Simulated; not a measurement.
# Current across vacuum gaps: Pt(111) / 4.75 Å vacuum / Pt(111) and others, part 2 of 2

Wanted: the decay constant and apparent barrier from a series of gaps about Pt(111) / 4.75 Å vacuum / Pt(111).

unnamed code; plane-wave DFT, LDA, PAW files; density and current solved under bias between two reservoirs (Landauer), atoms on ideal sites; PAW set soft_1.

So far, I/V at the lowest positive bias, per cell (G₀): step 2 (gap of 4.75 Å) 0.0632; step 3 (another cell, gap 6.5 A, plane to plane) 0.00131.

## (4) The sweep at 3.25 Å, gap 3.25 A, plane to plane

The gap changes to 3.25 Å.

The cell differs from the one that the last finished run ended in (c 65.785 → 62.535 Å).

input.yaml

```yaml
crystal:
  lattice:
    - [2.7731313745, 0.0, 0.0]
    - [-1.3865656872, 2.4016022183, 0.0]
    - [0.0, 0.0, 62.5350457142]
  atoms:
    - { symbol: Pt, position: [0.0, 0.0, 0.1119372333] }
    - { symbol: Pt, position: [0.3333333333, 0.6666666667, 0.148144967] }
    - { symbol: Pt, position: [0.6666666667, 0.3333333333, 0.1843527008] }
    - { symbol: Pt, position: [0.0, 0.0, 0.2205604345] }
    - { symbol: Pt, position: [0.3333333333, 0.6666666667, 0.2567681683] }
    - { symbol: Pt, position: [0.6666666667, 0.3333333333, 0.2929759021] }
    - { symbol: Pt, position: [0.0, 0.0, 0.3291836358] }
    - { symbol: Pt, position: [0.3333333333, 0.6666666667, 0.3653913696] }
    - { symbol: Pt, position: [0.6666666667, 0.3333333333, 0.4015991033] }
    - { symbol: Pt, position: [0.0, 0.0, 0.4378068371] }
    - { symbol: Pt, position: [0.3333333333, 0.6666666667, 0.4740145708] }
    - { symbol: Pt, position: [0.0, 0.0, 0.5259854292] }
    - { symbol: Pt, position: [0.3333333333, 0.6666666667, 0.5621931629] }
    - { symbol: Pt, position: [0.6666666667, 0.3333333333, 0.5984008967] }
    - { symbol: Pt, position: [0.0, 0.0, 0.6346086304] }
    - { symbol: Pt, position: [0.3333333333, 0.6666666667, 0.6708163642] }
    - { symbol: Pt, position: [0.6666666667, 0.3333333333, 0.7070240979] }
    - { symbol: Pt, position: [0.0, 0.0, 0.7432318317] }
    - { symbol: Pt, position: [0.3333333333, 0.6666666667, 0.7794395655] }
    - { symbol: Pt, position: [0.6666666667, 0.3333333333, 0.8156472992] }
    - { symbol: Pt, position: [0.0, 0.0, 0.851855033] }
    - { symbol: Pt, position: [0.3333333333, 0.6666666667, 0.8880627667] }
kpoints:
  mp_grid: { grid: [8, 8, 1] }
hamiltonian:
  xc: lda
  pseudopotentials: { kind: paw, paw: { folder: soft_1 }, xc_functional: pbe }
scf:
  occupations: { method: fermi_dirac, width: 0.1 }
  max_iter: 80
output:
  current_voltage:
    leads: [[4, 5], [15, 16]]
    bias: [0.6]
    kmesh: [18, 18]
    de: 0.036
    electrode_ends: [10, 11]
  write_potential: true
  write_density: true
  volumetric_format: npy
```

Command:

```console
dft run input.yaml --threads 4 --pin off --max-ram 15360MiB --backend cpu --events-out ev --progress --plain --runs-dir out
```

Numbers of over 12 decimals in the logs are rounded to 6 here.

The log of the run:

```text
[...]
Crystal: 22 atoms, lattice volume = 416.481 Å³
Basis set: ecut = 420 eV, 8189 PW (Γ)
Bands: 238, of which v1, the nominal top of the filled ones, is band 198 counted from 1 (197 counted from 0)
Symmetry: 12 space group operations
[...]
k-points: 10 of 64
[...]
k-point 2: bands = [... 194 lower, 16.0063, 16.1187, 16.1332, 16.2694, 16.2789, 16.2970, 16.5550, 16.5785, ... 36 higher]
  k-point 9: bands = [... 194 lower, 17.1021, 17.1042, 17.1150, 17.1248, 20.9346, 20.9365, 20.9377, 20.9427, ... 36 higher]
--- Current–voltage curve ---
[...]
electrodes : end at 29.64 and 32.89 Å
  density    : 249 bands, filled at a thermal energy of 1.000e-1 eV; current at 300 K
[...]
At 0 V the conductance is 5.8721e-5 S, 8.8170e14 S/m².
[key lines of the parts left out:]
SCF converged after 12 iterations
Free energy (F): -269415.552877 eV
Fermi energy:    17.072304 eV
```

Elapsed: 3.1 min, on 4 threads of Intel Xeon Platinum 8488C (Sapphire Rapids), shared host; peak memory 3.1 GiB.

This step gave:

| Item | Value |
| --- | --- |
| free energy | -269415.5529 eV |
| energy at zero smearing | -269414.8970 eV |
| Fermi energy | 17.07 eV |
| conductance at 0 V | 8.82e14 S/m² |
| conductance at 0 V per cell | 0.7579 G₀ |
| current at 0.6 V | 2.71e-5 A |
| voltage drop at 0.6 V | 0.4880 V |
| I/V at the lowest positive bias, per cell | 0.5822 G₀ |

Cell area 6.660 Å². Current through one cell, I against bias:

```csv
bias (V),"current through one cell, I (μA)"
0.000,0
0.600,27.1
```

I/V at 0.6 V is 0.5822 G0 per cell, against 0.001310 at 6.5 Å. The conductance at 0 V is 1.3 times that: the 0 V transmission averaged over ±0.3 eV is 0.72; the step from there to 0.58 is the change of the transmission under bias.

By hand for the two widest gaps: β = ln(0.0632/0.00131) / (6.5 − 4.75) Å = 2.22 Å⁻¹, and ħ²β²/8m = 0.9525 eV Å² × β² = 4.67 eV.

## (5) Cost and result by level

Times are for 4 threads of Intel Xeon Platinum 8488C (Sapphire Rapids), shared host. The runs compared:

| no. | gap (A, plane to plane) | I/V at the lowest positive bias, per cell (G₀) | current at 0.6 V (A) | time | memory (GiB) |
| --- | --- | --- | --- | --- | --- |
| 1 | 3.25 | 0.5822 | 2.71e-5 | 3.1 min | 3.1 |
| 2 | 4.75 | 0.06322 | 2.94e-6 | 3.1 min | 3.5 |
| 3 | 6.5 | 0.001310 | 6.09e-8 | 2.9 min | 3.3 |

The runs together. Transmission per spin at 0 V, zone mean against energy, zero at the Fermi level:

```csv
energy (eV),3.25,4.75,6.5
-0.288,0.914,0.0866,0.00134
-0.252,0.896,0.0823,0.00131
-0.216,0.906,0.0818,0.00132
-0.180,0.915,0.0838,0.00137
-0.144,0.858,0.0920,0.00118
-0.108,0.845,0.0738,0.00120
-0.072,0.806,0.0695,0.00120
-0.036,0.801,0.0670,0.00122
0.000,0.760,0.0609,0.00106
0.036,0.726,0.0569,0.00103
0.072,0.701,0.0558,0.00105
0.108,0.679,0.0628,0.00116
0.144,0.608,0.0516,0.00107
0.180,0.528,0.0501,0.00108
0.216,0.486,0.0500,0.00111
0.252,0.461,0.0492,0.00114
0.288,0.426,0.0492,0.00117
```

## (6) Outcome

```
I/V at 0.6 V, gap 3.25 Å                      : 0.5822 G0 per cell
I/V at 0.6 V, gap 4.75 Å                      : 0.06322 G0 per cell
I/V at 0.6 V, gap 6.5 Å                       : 0.001310 G0 per cell
decay constant β over all gaps                : 1.89 Å⁻¹
decay constant β between the two widest gaps  : 2.22 Å⁻¹
apparent barrier ħ²β²/8m from the widest gaps : 4.67 eV
```

Between the two widest gaps the current (at 0.6 V) falls by a factor of 9.2 per ångström (β = 2.2 Å⁻¹), an apparent barrier of 4.7 eV. The gaps are counted from plane to plane of nuclei. Over all gaps β is 1.9 Å⁻¹, lower, since the current saturates towards contact (0.58 G0 per cell at 3.25 Å). An apparent barrier under the work function is expected while the two surface potentials overlap. The conductance at 0 V is 1.3 times I/V at 3.25 Å. At 3.25 Å the 0 V transmission averaged over ±0.3 eV is 0.72; the step from there to 0.58 is the change of the transmission under bias. The decay is taken from the current. At 0.6 V the share of the bias that falls between the cuts in the two leads rises from 81 % at 3.25 Å to 99.9 % at 6.5 Å. On every other k-point the current at 6.5 Å differs by up to 22 % (at 0.6 V), so the mesh isn't converged. Spin-orbit coupling is left out, which matters for Pt.

[Logs are printed without paths, hosts, clocks, repeated set-up lines and the standing remarks that a program may print on its own settings, such as how far it seeks lower states.]

[Hosts, paths, dates, database ids (printed as entryN), source tags and the programs' standing remarks are cut or masked in the printed files.]
